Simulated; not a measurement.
# Hybrid functionals on glassy Ba4.1Hf30.6O65.3 (121 atoms), part 3 of 4

What does exact exchange change in glassy Ba4.1Hf30.6O65.3 (121 atoms)?

Kohn-Sham DFT, PBE, PAW (set soft_2), plane waves.

The cell: 5 Ba, 37 Hf and 79 O. The quench rate of 20 K/ps is orders of magnitude faster than experiment. The starting topology of bonds comes from the classical model. Sampling is at Γ alone, for a cell whose shortest periodic width is 12 Å. The levels lack spin–orbit coupling.

So far. Step 4 (Functional r2SCAN (500 eV)): Forces differ from the reference by 75 meV/Å r.m.s., 12 % of their size; the pressure by -4.5 GPa and the gap by +0.42 eV. Step 5 (Functional LDA): Forces differ from the reference by 141 meV/Å r.m.s., 22 % of their size; the pressure by -11 GPa and the gap by -0.15 eV.

### Step 6. Functional PBE0

PBE0 mixes in a quarter of exact exchange at all ranges.

This step: Kohn-Sham DFT, PBE0, PAW (set soft_2), plane waves.

Contents of input.yaml:

```yaml
crystal:
  lattice:
    - [11.84387, 0.0, 0.0]
    - [0.0, 11.84387, 0.0]
    - [0.0, 0.0, 11.84387]
  atoms:
    [... the 121 atom lines of step 2 ...]
kpoints:
  mp_grid: { grid: [1, 1, 1] }
hamiltonian:
  xc: pbe0
scf:
  occupations: { method: fixed }
output:
  forces: true
  stress: true
  populations: true
  dos:
    method: { smearing: { sigma: 0.08 } }
    de: 0.1
    projected: { site_lists: { Ba: [Ba], Hf: [Hf], O: [O] } }
  eigenvalues: true
```

Command:

```console
dft run input.yaml --threads 6 --pin off --max-ram 102400MiB --backend cuda --events-out ev --progress --plain --runs-dir out
```

Numbers of over 12 decimals in the logs are rounded to 6 here.

What it wrote:

```text
[...]
GPU FFT provider: cuFFT
GPU libraries: cuBLAS 13.8.2, cuFFT 12.4.0, cuSOLVER 12.3.4
Crystal: 121 atoms, lattice volume = 1661.426 Å³
Basis set: ecut = 420 eV, 32423 PW (Γ), exchange–correlation on 160×160×160 points (8 copies of the dense FFT grid, shifted against one another)
Bands: 892, of which v1, the nominal top of the filled ones, is band 743 counted from 1 (742 counted from 0)
Symmetry: 1 space group operations
[...]
k-points: 1
[...]
GPU buffer pool allocated for 512000 grid points (all kernels)
[...]
SCF iter   1: F=—  HF=-656461.764055 eV  |F-HF|=—  |Δ(HF+E_count)|=         —  Δρ=3.62e-3  dr2=2.50e-1  ethr=1.77e-3  ⟨swp⟩=9.0  Hψ=3925  notcnv=0
[...]
SCF iter   4: F=—  HF=-656461.772727 eV  |F-HF|=—  |Δ(HF+E_count)|=   5.39e-3  Δρ=6.37e-4  dr2=5.95e-3  ethr=9.79e-7  ⟨swp⟩=4.0  Hψ=2358  notcnv=0
SCF iter   5: F=-656461.773156 eV  HF=-656461.773191 eV  |F-HF|=3.52e-5  |Δ(HF+E_count)|=   4.63e-4  Δρ=1.93e-4  dr2=4.65e-4  ethr=4.01e-7  ⟨swp⟩=4.0  Hψ=2264  notcnv=0
SCF 1 stopped early in 5 iterations: F = -656461.773156 eV  dr2 = 4.65e-4
[...]
GPU FFT provider: cuFFT
GPU libraries: cuBLAS 13.8.2, cuFFT 12.4.0, cuSOLVER 12.3.4
[...]
GPU buffer pool allocated for 512000 grid points (all kernels)
[...]
Exchange kernel: α = 0.2500, full range, Wigner–Seitz truncation, v(0) = 4807.6200 eV·Å³, q-mesh 1×1×1, nearest image of the exchange supercell L = 11.84 Å, pair-density grid 60×60×60, without the augmentation charges, whose exchange is taken in its separable form (sized by the pseudopotential files, [...]
Frozen-core exchange: fock
SCF iter   1: F=—  HF=-656405.278541 eV  |F-HF|=—  |Δ(HF+E_count)|=         —  Δρ=1.05e-2  dr2=2.50e0  ethr=3.13e-7  ⟨swp⟩=8.0  Hψ=6468  notcnv=0  reapply=1
[...]
SCF iter   6: F=—  HF=-656403.952852 eV  |F-HF|=—  |Δ(HF+E_count)|=   1.19e-2  Δρ=4.64e-4  dr2=2.54e-3  ethr=3.13e-7  ⟨swp⟩=4.0  Hψ=2796  notcnv=0
SCF iter   7: F=-656403.951957 eV  HF=-656403.951990 eV  |F-HF|=3.32e-5  |Δ(HF+E_count)|=   8.62e-4  Δρ=1.31e-4  dr2=2.55e-4  ethr=1.54e-7  ⟨swp⟩=3.0  Hψ=2443  notcnv=0
SCF 2 stopped early in 7 iterations: F = -656403.951957 eV  dr2 = 2.55e-4
[...]
hybrid outer 1: dexx = +1.015e0 eV, tail = 2.25e-2 eV
GPU FFT provider: cuFFT
GPU libraries: cuBLAS 13.8.2, cuFFT 12.4.0, cuSOLVER 12.3.4
GPU buffer pool allocated for 512000 grid points (all kernels)
[...]
Frozen-core exchange: fock
SCF iter   1: F=—  HF=-656403.914887 eV  |F-HF|=—  |Δ(HF+E_count)|=         —  Δρ=1.80e-4  dr2=4.99e-4  ethr=7.56e-6  ⟨swp⟩=3.0  Hψ=1965  notcnv=0
[...]
SCF iter   5: F=—  HF=-656403.914970 eV  |F-HF|=—  |Δ(HF+E_count)|=   2.95e-6  Δρ=8.66e-6  dr2=1.04e-6  ethr=6.76e-11  ⟨swp⟩=10.0  Hψ=2751  notcnv=0
SCF iter   6: F=-656403.914969 eV  HF=-656403.914969 eV  |F-HF|=5.54e-8  |Δ(HF+E_count)|=   2.69e-7  Δρ=2.24e-6  dr2=1.05e-7  ethr=6.63e-11  ⟨swp⟩=4.0  Hψ=2269  notcnv=0
SCF 3 stopped early in 6 iterations: F = -656403.914969 eV  dr2 = 1.05e-7
[...]
GPU FFT provider: cuFFT
GPU libraries: cuBLAS 13.8.2, cuFFT 12.4.0, cuSOLVER 12.3.4
GPU buffer pool allocated for 512000 grid points (all kernels)
[...]
Frozen-core exchange: fock
SCF iter   1: F=—  HF=-656403.914960 eV  |F-HF|=—  |Δ(HF+E_count)|=         —  Δρ=3.23e-6  dr2=1.85e-7  ethr=8.94e-10  ⟨swp⟩=9.0  Hψ=3312  notcnv=0  reapply=1
[...]
SCF iter   3: F=-656403.914960 eV  HF=-656403.914960 eV  |F-HF|=7.57e-9  |Δ(HF+E_count)|=   5.79e-8  Δρ=7.98e-7  dr2=9.51e-9  ethr=1.83e-11 (applied; sched 1.00e-12)  ⟨swp⟩=11.0  Hψ=2410  notcnv=0
SCF 4 converged in 3 iterations: F = -656403.914960 eV  dr2 = 9.51e-9
[...]
Free energy (F): -656403.914960 eV
Frozen-core exchange: fock
[...]
Internal energy: -656403.914960 eV  (E = F + TS)
E sigma→0 (E₀):  -656403.914960 eV
Fermi energy:    10.336565 eV
[...]
Σ components = -656403.914960   (vs F -656403.914960, Δ=0.00e0)
--- Forces (eV/Å), atoms counted from 1 ---
  atom   1  Ba    -0.87890817     0.23781227    -0.28497464
  atom   2  Ba    -0.75477535     0.76038675     0.81131209
  atom   3  Ba     0.81431714     0.60529949    -0.14692834
  atom   4  Ba    -0.60798860     0.31504876    -0.26649576
[...]
atom 121  O      0.43912394     1.25043350     0.20775306
  max |Σ_I F_I| component: 5.80e-5 eV/Å
--- Stress (GPa, compression-positive) ---
       -5.917059       1.154072       0.014511
        1.154072      -7.783327       2.540793
        0.014511       2.540793      -8.141600
  P = ⅓ Tr σ = -7.2807 GPa (-72.807 kbar)
--- Band table (eV) ---
[...]
--- Löwdin populations: 121 sites ---
  site symbol       q [e]
     0     Ba      8.1802
     1     Ba      8.1753
     2     Ba      8.1729
[...]
120      O      6.7684
  spilling = 0.003640 (of n_electrons = 1486.000000)
```

Elapsed: 1.9 min, on 1 × NVIDIA H100 80GB HBM3 with 6 threads of AMD EPYC 7R13 (Zen 3), shared host; peak memory 8.1 GiB.

That memory is the host's; the program planned up to 8.2 GiB on the GPU.

Forces differ from the reference by 103 meV/Å r.m.s., 16 % of their size; the pressure by -4.4 GPa and the gap by +2.2 eV. It took 1.9 min and 21 cycles; the reference's time can't be set against it, since the two runs asked for unlike analyses.

### Step 7. Functional PBEsol

PBEsol restores the gradient expansion of exchange for slowly varying densities and usually gives shorter bonds in solids than PBE.

This step: Kohn-Sham DFT, PBEsol, PAW (set soft_2), plane waves.

Edit input.yaml of step 6 so:

```diff
@@ -10,3 +10,3 @@
 hamiltonian:
-  xc: pbe0
+  xc: pbesol
 scf:
```

What it wrote:

```text
[...]
GPU FFT provider: cuFFT
GPU libraries: cuBLAS 13.8.2, cuFFT 12.4.0, cuSOLVER 12.3.4
Crystal: 121 atoms, lattice volume = 1661.426 Å³
Basis set: ecut = 420 eV, 32423 PW (Γ), exchange–correlation on 160×160×160 points (8 copies of the dense FFT grid, shifted against one another)
Bands: 892, of which v1, the nominal top of the filled ones, is band 743 counted from 1 (742 counted from 0)
Symmetry: 1 space group operations
[...]
k-points: 1
[...]
GPU buffer pool allocated for 512000 grid points (all kernels)
[...]
SCF iter   1: F=—  HF=-650944.238349 eV  |F-HF|=—  |Δ(HF+E_count)|=         —  Δρ=1.59e-2  dr2=3.63e0  ethr=1.77e-3  ⟨swp⟩=4.0  Hψ=2720  notcnv=0  defer=147
[...]
SCF iter  10: F=—  HF=-650943.400562 eV  |F-HF|=—  |Δ(HF+E_count)|=   6.72e-8  Δρ=2.60e-6  dr2=1.57e-7  ethr=1.11e-10  ⟨swp⟩=2.0  Hψ=1486  notcnv=0  defer=146
SCF iter  11: F=-650943.400562 eV  HF=-650943.400562 eV  |F-HF|=4.21e-8  |Δ(HF+E_count)|=   1.28e-7  Δρ=2.24e-6  dr2=7.60e-8  ethr=6.73e-12  ⟨swp⟩=14.0  Hψ=5332  notcnv=0
SCF 1 converged in 11 iterations: F = -650943.400562 eV  dr2 = 7.60e-8
[...]
SCF converged after 11 iterations
Free energy (F): -650943.400562 eV
[...]
Internal energy: -650943.400562 eV  (E = F + TS)
E sigma→0 (E₀):  -650943.400562 eV
Fermi energy:    11.594956 eV
[...]
Σ components = -650943.400562   (vs F -650943.400562, Δ=0.00e0)
--- Forces (eV/Å), atoms counted from 1 ---
  atom   1  Ba    -0.81086289     0.21443897    -0.23770055
  atom   2  Ba    -0.66460457     0.72768706     0.77411666
  atom   3  Ba     0.75595866     0.55899672    -0.14036597
  atom   4  Ba    -0.55730574     0.26837237    -0.26319434
[...]
atom 121  O      0.46413997     1.17489530     0.22315620
  max |Σ_I F_I| component: 1.18e-4 eV/Å
--- Stress (GPa, compression-positive) ---
       -7.374139       1.082757      -0.062012
        1.082757      -9.111697       2.337168
       -0.062012       2.337168      -9.352724
  P = ⅓ Tr σ = -8.6129 GPa (-86.129 kbar)
--- Band table (eV) ---
[...]
--- Löwdin populations: 121 sites ---
  site symbol       q [e]
     0     Ba      8.1940
     1     Ba      8.1890
     2     Ba      8.1874
[...]
120      O      6.6841
  spilling = 0.003520 (of n_electrons = 1486.000000)
```

The job ended after 4.6 s (1 × NVIDIA H100 80GB HBM3 with 6 threads; peak memory 1.4 GiB).

That memory is the host's; the program planned up to 5.9 GiB on the GPU.

Forces differ from the reference by 72 meV/Å r.m.s., 11 % of their size; the pressure by -5.7 GPa and the gap by -0.08 eV.

### Step 8. Functional B3LYP

B3LYP mixes in a fifth of exact exchange at all ranges, with LYP correlation.

This step: Kohn-Sham DFT, B3LYP, PAW (set soft_2), plane waves.

Edit input.yaml of step 7 so:

```diff
@@ -10,3 +10,3 @@
 hamiltonian:
-  xc: pbesol
+  xc: b3lyp
 scf:
```

What it wrote:

```text
[...]
GPU FFT provider: cuFFT
GPU libraries: cuBLAS 13.8.2, cuFFT 12.4.0, cuSOLVER 12.3.4
Crystal: 121 atoms, lattice volume = 1661.426 Å³
Basis set: ecut = 420 eV, 32423 PW (Γ), exchange–correlation on 160×160×160 points (8 copies of the dense FFT grid, shifted against one another)
Bands: 892, of which v1, the nominal top of the filled ones, is band 743 counted from 1 (742 counted from 0)
Symmetry: 1 space group operations
[...]
k-points: 1
[...]
GPU buffer pool allocated for 512000 grid points (all kernels)
[...]
SCF iter   1: F=—  HF=-657204.581135 eV  |F-HF|=—  |Δ(HF+E_count)|=         —  Δρ=1.91e-2  dr2=4.65e0  ethr=1.77e-3  ⟨swp⟩=9.0  Hψ=3884  notcnv=0
[...]
SCF iter   5: F=—  HF=-657203.456583 eV  |F-HF|=—  |Δ(HF+E_count)|=   3.80e-4  Δρ=3.76e-4  dr2=1.67e-3  ethr=1.06e-6  ⟨swp⟩=3.0  Hψ=2282  notcnv=0
SCF iter   6: F=-657203.456881 eV  HF=-657203.456873 eV  |F-HF|=8.59e-6  |Δ(HF+E_count)|=   2.90e-4  Δρ=1.55e-4  dr2=2.26e-4  ethr=1.13e-7  ⟨swp⟩=3.0  Hψ=2279  notcnv=0
SCF 1 stopped early in 6 iterations: F = -657203.456881 eV  dr2 = 2.26e-4
[...]
GPU FFT provider: cuFFT
GPU libraries: cuBLAS 13.8.2, cuFFT 12.4.0, cuSOLVER 12.3.4
[...]
GPU buffer pool allocated for 512000 grid points (all kernels)
[...]
Frozen-core exchange: fock
SCF iter   1: F=—  HF=-657180.279286 eV  |F-HF|=—  |Δ(HF+E_count)|=         —  Δρ=9.43e-3  dr2=2.07e0  ethr=1.52e-7  ⟨swp⟩=10.0  Hψ=6618  notcnv=0  reapply=1
[...]
SCF iter   7: F=—  HF=-657179.178714 eV  |F-HF|=—  |Δ(HF+E_count)|=   5.98e-3  Δρ=2.53e-4  dr2=8.74e-4  ethr=4.33e-8  ⟨swp⟩=5.0  Hψ=3158  notcnv=0
SCF iter   8: F=-657179.178421 eV  HF=-657179.178457 eV  |F-HF|=3.62e-5  |Δ(HF+E_count)|=   2.57e-4  Δρ=6.04e-5  dr2=7.00e-5  ethr=4.33e-8  ⟨swp⟩=4.0  Hψ=2557  notcnv=0
SCF 2 stopped early in 8 iterations: F = -657179.178421 eV  dr2 = 7.00e-5
[...]
hybrid outer 1: dexx = +5.324e-1 eV, tail = 9.58e-3 eV
GPU FFT provider: cuFFT
GPU libraries: cuBLAS 13.8.2, cuFFT 12.4.0, cuSOLVER 12.3.4
GPU buffer pool allocated for 512000 grid points (all kernels)
[...]
Frozen-core exchange: fock
SCF iter   1: F=—  HF=-657179.158763 eV  |F-HF|=—  |Δ(HF+E_count)|=         —  Δρ=9.65e-5  dr2=1.42e-4  ethr=3.22e-6  ⟨swp⟩=3.0  Hψ=1967  notcnv=0
[...]
SCF iter   6: F=—  HF=-657179.158809 eV  |F-HF|=—  |Δ(HF+E_count)|=   8.46e-8  Δρ=9.87e-7  dr2=1.30e-8  ethr=1.70e-11  ⟨swp⟩=4.0  Hψ=2180  notcnv=0
SCF iter   7: F=-657179.158809 eV  HF=-657179.158809 eV  |F-HF|=1.40e-9  |Δ(HF+E_count)|=   2.79e-9  Δρ=4.40e-7  dr2=4.71e-9  ethr=2.34e-11 (applied; sched 1.00e-12)  ⟨swp⟩=2.0  Hψ=1967  notcnv=0
SCF 3 converged in 7 iterations: F = -657179.158809 eV  dr2 = 4.71e-9
[...]
GPU FFT provider: cuFFT
GPU libraries: cuBLAS 13.8.2, cuFFT 12.4.0, cuSOLVER 12.3.4
GPU buffer pool allocated for 512000 grid points (all kernels)
[...]
Frozen-core exchange: fock
SCF iter   1: F=—  HF=-657179.158805 eV  |F-HF|=—  |Δ(HF+E_count)|=         —  Δρ=1.61e-6  dr2=4.75e-8  ethr=2.26e-10  ⟨swp⟩=9.0  Hψ=3324  notcnv=0  reapply=1
[...]
SCF iter   2: F=-657179.158805 eV  HF=-657179.158805 eV  |F-HF|=6.98e-10  |Δ(HF+E_count)|=   1.29e-8  Δρ=4.25e-7  dr2=2.59e-9  ethr=1.29e-11 (applied; sched 2.83e-12)  ⟨swp⟩=3.0  Hψ=1983  notcnv=0
SCF 4 converged in 2 iterations: F = -657179.158805 eV  dr2 = 2.59e-9
[...]
Free energy (F): -657179.158805 eV
Frozen-core exchange: fock
[...]
Internal energy: -657179.158805 eV  (E = F + TS)
E sigma→0 (E₀):  -657179.158805 eV
Fermi energy:    10.740281 eV
[...]
Σ components = -657179.158805   (vs F -657179.158805, Δ=-1.16e-10)
--- Forces (eV/Å), atoms counted from 1 ---
  atom   1  Ba    -0.89193951     0.18159105    -0.34526095
  atom   2  Ba    -0.83832863     0.78947686     0.87946398
  atom   3  Ba     0.85440287     0.62244822    -0.09428136
  atom   4  Ba    -0.60811896     0.32924294    -0.25852099
[...]
atom 121  O      0.59408544     1.21184202     0.19389729
  max |Σ_I F_I| component: 9.87e-5 eV/Å
--- Stress (GPa, compression-positive) ---
       -1.532306       1.127668       0.066675
        1.127668      -3.425439       2.521828
        0.066675       2.521828      -3.730355
  P = ⅓ Tr σ = -2.8960 GPa (-28.960 kbar)
--- Band table (eV) ---
[...]
--- Löwdin populations: 121 sites ---
  site symbol       q [e]
     0     Ba      8.1778
     1     Ba      8.1743
     2     Ba      8.1716
[...]
120      O      6.7681
  spilling = 0.003417 (of n_electrons = 1486.000000)
```

It took 1.9 min on 1 × NVIDIA H100 80GB HBM3 with 6 threads; peak memory 8.2 GiB.

That memory is the host's; the program planned up to 8.2 GiB on the GPU.

Forces differ from the reference by 70 meV/Å r.m.s., 11 % of their size; the gap by +1.8 eV. It took 1.9 min and 23 cycles; the reference's time can't be set against it, since the two runs asked for unlike analyses.

### Step 9. Another try, on a changed input

The input is spoilt on purpose; the run shows how that looks.

This step: Kohn-Sham DFT, PBE, PAW (set soft_2), localised support functions (low).

input.yaml, the sections that differ from step 8:

```yaml
hamiltonian:
  xc: pbe
scf:
  occupations: { method: fixed }
  eigensolver: { kind: { support_functions: { accuracy: low, radius: "4 eV" } } }
  max_iter: 60
output:
  forces: true
# crystal, kpoints: as in step 8
```

What it wrote:

```text
Error: YAML parse error: error: line 134 column 70: expected [length], got [energy] (`eV`)
   --> <input>:134:66
    |
132 | …
133 | …upations: { method: fixed }
134 | …ensolver: { kind: { support_functions: { accuracy: low, radius: "4 eV" } } }
    |                                                                  ^ expected [length], got [energy] (`eV`)
135 | …_iter: 60
136 | …t:
    |
```

Run time: 0.04 s. Hardware: 6 threads; peak memory 0.027 GiB.

The run ended with an error.

The program's message: “Error: YAML parse error: error: line 134 column 70: expected [length], got [energy] (`eV`)”

The fault in the input: a radius in the wrong unit (support_functions.accuracy = "low" and support_functions.radius = "4 eV"). The fix is to give the radius as a length.

### Step 10. What each setting buys

Differences are against the plane-wave reference (Kohn-Sham DFT, PBE, PAW (set soft_2), plane waves), whose r.m.s. force component is 0.648 eV/Å. Times are for 1 × NVIDIA H100 80GB HBM3 with 6 threads of AMD EPYC 7R13 (Zen 3), shared host. The reference's time includes grids, which some other runs skip.

| run | Δ force, r.m.s. (meV/Å) | share of r.m.s. force (%) | Δ pressure (GPa) | Δ gap (eV) | cycles | time | host memory (GiB) | planned on the GPU (GiB) |
| --- | --- | --- | --- | --- | --- | --- | --- | --- |
| reference | - | - | - | - | 11 | 5.5 s | 1.4 | 5.9 |
| functional HSE06 | 105 | 16.2 | -4.41 | 1.47 | 24 | 2.1 min | 8.1 | 8.2 |
| functional r2SCAN (500 eV) | 74.8 | 11.5 | -4.47 | 0.420 | 11 | 6.5 s | 1.6 | 7 |
| functional LDA | 141 | 21.7 | -10.6 | -0.148 | 11 | 4.5 s | 1.4 | 6 |
| functional PBE0 | 103 | 15.9 | -4.38 | 2.23 | 21 | 1.9 min | 8.1 | 8.2 |
| functional PBEsol | 71.6 | 11.0 | -5.72 | -0.08 | 11 | 4.6 s | 1.4 | 5.9 |
| functional B3LYP | 70.4 | 10.9 | -3.0e-4 | 1.80 | 23 | 1.9 min | 8.2 | 8.2 |

(Continued in part 4 of 4.)

[Logs are printed without paths, hosts, clocks, repeated set-up lines and the standing remarks that a program may print on its own settings, such as how far it seeks lower states.]

[Hosts, paths, dates, database ids (printed as entryN), source tags and the programs' standing remarks are cut or masked in the printed files.]
